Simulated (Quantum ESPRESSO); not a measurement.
**CsH (Fm-3m): modes at Γ and the response to a field**

Aim: the zone-centre modes of CsH (Fm-3m).

Calculated with Quantum ESPRESSO 7.5; DFT LDA, scalar-relativistic, plane waves, PseudoDojo norm-conserving pseudopotentials.

The database entry behind the starting cell differs from later determinations by our own check (0.1 to 0.3 % short, probably kX units), so it need not match the best structure at ambient conditions.

**1. The starting structure**

Symmetry: Fm-3m, No. 225, cubic system. Conventional cell: a = 6.376 Å, b = 6.376 Å, c = 6.376 Å, α = 90.00°, β = 90.00°, γ = 90.00°. Nearest to Cs lie 6 H at 3.19 Å. H has 6 Cs at 3.19 Å nearest. Farther neighbours are not listed.

Structure file:

```
Cs H
1.0
    -3.18800    0.00000    3.18800
     0.00000    3.18800    3.18800
    -3.18800    3.18800    0.00000
Cs H
1 1
Direct
  0.00000 0.00000 0.00000
  0.50000 0.50000 0.50000
```

**2. A first look**

A cheap run with smearing and empty bands tells whether the crystal has a gap, which decides between fixed occupations and smearing later on.

probe.in

```
&CONTROL
  calculation = 'scf'
  prefix      = 'x'
  outdir      = './tmp'
  pseudo_dir  = './pseudo'
  tprnfor     = .true.
  tstress     = .true.
  verbosity   = 'high'
/
&SYSTEM
  ibrav       = 2
  celldm(1)   = 12.04889377
  nat         = 2
  ntyp        = 2
  ecutwfc     = 81.0
  occupations = 'smearing'
  smearing    = 'gaussian'
  degauss     = 0.01
/
&ELECTRONS
  conv_thr         = 1.0d-07
  mixing_beta      = 0.7
  electron_maxstep = 100
/
ATOMIC_SPECIES
 Cs    132.9055  Cs.upf
 H       1.0080  H.upf
ATOMIC_POSITIONS crystal
 Cs     0.000000000   0.000000000   0.000000000
 H      0.500000000   0.500000000   0.500000000
K_POINTS automatic
 6 6 6 0 0 0
```

Started as:

```sh
OMP_NUM_THREADS=1 mpirun -n 4 pw.x -nk 4 -in probe.in > probe.out
```

The program printed:

```text
[banners, grids, parts of the stress and lines that vanish by symmetry left out]
Program PWSCF v.7.5
     bravais-lattice index     =            2
     lattice parameter (alat)  =      12.0489  a.u.
[...]
kinetic-energy cutoff     =      81.0000  Ry
     charge density cutoff     =     324.0000  Ry
     scf convergence threshold =      1.0E-07
[...]
Exchange-correlation= SLA  PW   NOGX NOGC
                           (   1   4   0   0   0   0   0)
[...]
48 Sym. Ops., with inversion, found
[...]
(     0          1          0      )
                  (     0          0          1      )
[...]
(  0.0000000  1.0000000  0.0000000 )
                  (  0.0000000  0.0000000  1.0000000 )
[...]
(     1          0         -1      )
                  (     0          0         -1      )
[...]
(  0.0000000 -1.0000000  0.0000000 )
[...]
(     0          1         -1      )
                  (     0          1          0      )
[...]
( -1.0000000  0.0000000  0.0000000 )
                  (  0.0000000  1.0000000  0.0000000 )
[...]
number of k points=    16  Gaussian smearing, width (Ry)=  0.0100
[...]
End of self-consistent calculation
[...]
the Fermi energy is     4.0661 ev
!    total energy              =     -48.05400099 Ry
[...]
convergence has been achieved in   6 iterations
[...]
atom    1 type  1   force =     0.00000000    0.00000000    0.00000000
     atom    2 type  2   force =    -0.00000000   -0.00000000   -0.00000000
[...]
Total force =     0.000000     Total SCF correction =     0.000000
[...]
total   stress  (Ry/bohr**3)                   (kbar)     P=      -12.73
[...]
XML data file, charge density, pseudopotentials, collected wavefunctions

   JOB DONE.
```

It took 4.8 s on 4 MPI ranks of Arm Neoverse V1, shared host; 19 s of CPU time.

Numbers from this step:

```yaml
volume_per_atom: 32.40 Å³
pressure: -1.273 GPa
gap_on_the_k_mesh: 1.956 eV
```

A gap of 2.0 eV opens on this mesh, so the crystal is taken as an insulator; the start stands at -1.3 GPa.

**3. Relaxing the cell and atoms**

The relaxation runs at a cutoff a fifth above that of the response, since stress converges more slowly with the basis than frequencies do. Forces and stress are brought to rest with tight thresholds.

relax.in

```
&CONTROL
  calculation   = 'vc-relax'
  prefix        = 'x'
  outdir        = './tmp'
  pseudo_dir    = './pseudo'
  tprnfor       = .true.
  tstress       = .true.
  forc_conv_thr = 2.0d-05
  etot_conv_thr = 1.0d-07
  nstep         = 40
/
&SYSTEM
  ibrav       = 2
  celldm(1)   = 12.04889377
  nat         = 2
  ntyp        = 2
  ecutwfc     = 97
  occupations = 'fixed'
  nbnd        = 7
/
&ELECTRONS
  conv_thr         = 1.0d-11
  mixing_beta      = 0.7
  electron_maxstep = 100
/
&IONS
/
&CELL
  press_conv_thr = 0.2
/
ATOMIC_SPECIES
 Cs    132.9055  Cs.upf
 H       1.0080  H.upf
ATOMIC_POSITIONS crystal
 Cs     0.000000000   0.000000000   0.000000000
 H      0.500000000   0.500000000   0.500000000
K_POINTS automatic
 8 8 8 0 0 0
```

Started as:

```sh
OMP_NUM_THREADS=1 mpirun -n 4 pw.x -nk 4 -in relax.in > relax.out
```

The program printed:

```text
[banners, grids, parts of the stress and lines that vanish by symmetry left out]
[banner, memory and clock lines left out]
Program PWSCF v.7.5

[...]
kinetic-energy cutoff     =      97.0000  Ry
     charge density cutoff     =     388.0000  Ry
     scf convergence threshold =      1.0E-11
[...]
energy convergence thresh.=      1.0E-07
     force convergence thresh. =      2.0E-05
     press convergence thresh. =      2.0E-01
     Exchange-correlation= SLA  PW   NOGX NOGC
                           (   1   4   0   0   0   0   0)
[...]
48 Sym. Ops., with inversion, found
[...]
number of k points=    29
[...]
c_bands:  1 eigenvalues not converged
[...]
End of self-consistent calculation
[...]
highest occupied, lowest unoccupied level (ev):     3.1187    5.0754
!    total energy              =     -48.05400784 Ry
[...]
convergence has been achieved in  11 iterations
[...]
atom    1 type  1   force =     0.00000000    0.00000000    0.00000000
     atom    2 type  2   force =     0.00000000    0.00000000   -0.00000000
     Total force =     0.000000     Total SCF correction =     0.000000
[...]
total   stress  (Ry/bohr**3)                   (kbar)     P=      -12.64
[...]
number of bfgs steps    =   0
[...]
CELL_PARAMETERS (alat= 12.04889377)
[...]
ATOMIC_POSITIONS (crystal)
Cs               0.0000000000        0.0000000000        0.0000000000
H                0.5000000000        0.5000000000        0.5000000000
[...]
New effective cutoffs (rho, wfc):  388.90   97.41
[...]
End of self-consistent calculation
[...]
highest occupied, lowest unoccupied level (ev):     3.1702    5.1187
!    total energy              =     -48.05424519 Ry
[...]
convergence has been achieved in   4 iterations
[...]
atom    1 type  1   force =     0.00000000    0.00000000   -0.00000000
     atom    2 type  2   force =    -0.00000000    0.00000000   -0.00000000
     Total force =     0.000000     Total SCF correction =     0.000000
[...]
total   stress  (Ry/bohr**3)                   (kbar)     P=      -12.19
[...]
number of bfgs steps    =   1
[...]
WARNING: bfgs curvature condition failed, Theta= 0.833
[...]
CELL_PARAMETERS (alat= 12.04889377)
[...]
ATOMIC_POSITIONS (crystal)
Cs              -0.0000000000        0.0000000000        0.0000000000
H                0.5000000000        0.5000000000        0.5000000000
[...]
New effective cutoffs (rho, wfc):  391.43   98.05
[...]
End of self-consistent calculation
[...]
highest occupied, lowest unoccupied level (ev):     3.2485    5.1842
!    total energy              =     -48.05458275 Ry
[...]
convergence has been achieved in   7 iterations
[...]
atom    1 type  1   force =     0.00000000    0.00000000   -0.00000000
     atom    2 type  2   force =    -0.00000000   -0.00000000    0.00000000
     Total force =     0.000000     Total SCF correction =     0.000000
[...]
total   stress  (Ry/bohr**3)                   (kbar)     P=      -11.48
[...]
number of bfgs steps    =   2
[...]
CELL_PARAMETERS (alat= 12.04889377)
[...]
ATOMIC_POSITIONS (crystal)
[...]
New effective cutoffs (rho, wfc):  395.26   99.01
[...]
End of self-consistent calculation
[...]
atom    1 type  1   force =    -0.00000000   -0.00000000   -0.00000000
     atom    2 type  2   force =     0.00000000    0.00000000    0.00000000
     Total force =     0.000000     Total SCF correction =     0.000000
[...]
total   stress  (Ry/bohr**3)                   (kbar)     P=       -5.41
[...]
number of bfgs steps    =   5
[...]
New effective cutoffs (rho, wfc):  424.27  106.27
[...]
highest occupied, lowest unoccupied level (ev):     4.3079    6.0570
!    total energy              =     -48.05666014 Ry
[...]
convergence has been achieved in   7 iterations
[...]
atom    1 type  1   force =     0.00000000    0.00000000   -0.00000000
     atom    2 type  2   force =    -0.00000000    0.00000000   -0.00000000
     Total force =     0.000000     Total SCF correction =     0.000000
[...]
total   stress  (Ry/bohr**3)                   (kbar)     P=        0.15
[...]
number of bfgs steps    =   6
[...]
New effective cutoffs (rho, wfc):  423.89  106.18
[...]
highest occupied, lowest unoccupied level (ev):     4.2952    6.0466
!    total energy              =     -48.05666038 Ry
[...]
convergence has been achieved in   6 iterations
[...]
atom    1 type  1   force =    -0.00000000   -0.00000000    0.00000000
     atom    2 type  2   force =    -0.00000000   -0.00000000    0.00000000
     Total force =     0.000000     Total SCF correction =     0.000000
[...]
total   stress  (Ry/bohr**3)                   (kbar)     P=       -0.01
[...]
number of bfgs steps    =   7
[...]
CELL_PARAMETERS (alat= 12.04889377)
[...]
ATOMIC_POSITIONS (crystal)
[...]
New effective cutoffs (rho, wfc):  423.92  106.18
[...]
End of self-consistent calculation
[...]
highest occupied, lowest unoccupied level (ev):     4.2960    6.0473
!    total energy              =     -48.05666038 Ry
[...]
convergence has been achieved in   3 iterations
[...]
atom    1 type  1   force =    -0.00000000    0.00000000    0.00000000
     atom    2 type  2   force =    -0.00000000   -0.00000000    0.00000000
     Total force =     0.000000     Total SCF correction =     0.000000
[...]
total   stress  (Ry/bohr**3)                   (kbar)     P=        0.00
[...]
bfgs converged in   9 scf cycles and   8 bfgs steps
[...]
End of BFGS Geometry Optimization
     Final enthalpy           =     -48.0566603830 Ry
     File ./tmp/x.bfgs deleted, as requested
[...]
CELL_PARAMETERS (alat= 12.04889377)
[...]
ATOMIC_POSITIONS (crystal)
Cs               0.0000000000       -0.0000000000        0.0000000000
H                0.5000000000        0.5000000000        0.5000000000
[...]
Final scf calculation at the relaxed structure.
[...]
kinetic-energy cutoff     =      97.0000  Ry
     charge density cutoff     =     388.0000  Ry
     scf convergence threshold =      1.0E-13
[...]
press convergence thresh. =      2.0E-01
     Exchange-correlation= SLA  PW   NOGX NOGC
                           (   1   4   0   0   0   0   0)
[...]
48 Sym. Ops., with inversion, found
[...]
number of k points=    29
[...]
c_bands:  2 eigenvalues not converged
     c_bands:  1 eigenvalues not converged
     c_bands:  1 eigenvalues not converged
     c_bands:  1 eigenvalues not converged
     c_bands:  1 eigenvalues not converged
[...]
End of self-consistent calculation
[...]
highest occupied, lowest unoccupied level (ev):     4.2960    6.0473
!    total energy              =     -48.05665663 Ry
[...]
convergence has been achieved in  13 iterations
[...]
atom    1 type  1   force =     0.00000000    0.00000000    0.00000000
     atom    2 type  2   force =     0.00000000    0.00000000    0.00000000
     Total force =     0.000000     Total SCF correction =     0.000000
[...]
total   stress  (Ry/bohr**3)                   (kbar)     P=        0.01
[...]
XML data file, charge density, pseudopotentials, collected wavefunctions
```

Wall time 95 s (4 MPI ranks).

Step by step:

```tsv
step	energy less that of the first step (eV)	largest force (eV/Å)	pressure (GPa)	volume (Å³)
1	0.0000	0.0000	-1.26	64.80
2	-0.0032	0.0000	-1.22	64.38
3	-0.0078	0.0000	-1.15	63.76
4	-0.0141	0.0000	-1.03	62.84
5	-0.0222	0.0000	-0.85	61.47
6	-0.0310	0.0000	-0.54	59.45
7	-0.0361	0.0000	0.01	56.50
8	-0.0361	0.0000	0.00	56.58
9	-0.0361	0.0000	0.00	56.58
10	-0.0360	0.0000	0.00	56.58
```

```tsv
conventional cell, symmetrised	before	after	change
a (Å)	6.376	6.094	-4.4 %
b (Å)	6.376	6.094	-4.4 %
c (Å)	6.376	6.094	-4.4 %
volume (Å³/atom)	32.40	28.29	-12.7 %
```

Final coordinates:

```
CELL_PARAMETERS angstrom
-3.04695 0.00000 3.04695
0.00000 3.04695 3.04695
-3.04695 3.04695 0.00000
ATOMIC_POSITIONS crystal
Cs 0.00000 0.00000 0.00000
H 0.50000 0.50000 0.50000
```

The last row of the table of steps is pw.x's closing run on a basis chosen anew for the final cell, so its energy can jump.

Read from the output:

* volume per atom: 28.29 Å³
* pressure: 0.001 GPa
* gap on the k-mesh: 1.751 eV

The volume changes by -12.7 % from the cell with which this run began.

**4. Ground state**

The response is built on this ground state, so it is converged far tighter than an energy would need. With a gap, occupations are fixed, which also allows the response to an electric field.

scf.in

```
&CONTROL
  calculation = 'scf'
  prefix      = 'x'
  outdir      = './tmp'
  pseudo_dir  = './pseudo'
  tprnfor     = .true.
  tstress     = .true.
/
&SYSTEM
  ibrav       = 2
  celldm(1)   = 11.51580796
  nat         = 2
  ntyp        = 2
  ecutwfc     = 81.0
  occupations = 'fixed'
  nbnd        = 7
/
&ELECTRONS
  conv_thr         = 1.0d-12
  mixing_beta      = 0.7
  electron_maxstep = 100
/
ATOMIC_SPECIES
 Cs    132.9055  Cs.upf
 H       1.0080  H.upf
ATOMIC_POSITIONS crystal
 Cs     0.000000000   0.000000000   0.000000000
 H      0.500000000   0.500000000   0.500000000
K_POINTS automatic
 8 8 8 0 0 0
```

Started as:

```sh
OMP_NUM_THREADS=1 mpirun -n 4 pw.x -nk 4 -in scf.in > scf.out
```

The program printed:

```text
[banners, grids, parts of the stress and lines that vanish by symmetry left out]
[banner, memory and clock lines left out]
Program PWSCF v.7.5

[...]
kinetic-energy cutoff     =      81.0000  Ry
     charge density cutoff     =     324.0000  Ry
     scf convergence threshold =      1.0E-12
[...]
Exchange-correlation= SLA  PW   NOGX NOGC
                           (   1   4   0   0   0   0   0)
[...]
48 Sym. Ops., with inversion, found
[...]
number of k points=    29
[...]
c_bands:  1 eigenvalues not converged
[...]
End of self-consistent calculation
[...]
highest occupied, lowest unoccupied level (ev):     4.2960    6.0473
!    total energy              =     -48.05665383 Ry
[...]
convergence has been achieved in  12 iterations
[...]
atom    1 type  1   force =     0.00000000    0.00000000   -0.00000000
     atom    2 type  2   force =     0.00000000    0.00000000    0.00000000
     Total force =     0.000000     Total SCF correction =     0.000000
[...]
total   stress  (Ry/bohr**3)                   (kbar)     P=        0.01
[...]
XML data file, charge density, pseudopotentials, collected wavefunctions
```

It took 8.7 s on 4 MPI ranks; 34 s of CPU time.

The cell stands at 0.001 GPa, close enough for phonons.

(Part 1 of 4 ends here.)

[Host names and launcher messages were left out of these logs when they were recorded.]

[Logs are printed without paths, hosts, clocks, repeated set-up lines and the standing remarks that a program may print on its own settings, such as how far it seeks lower states.]

[Hosts, paths, dates, database ids (printed as entryN), source tags and the programs' standing remarks are cut or masked in the printed files.]
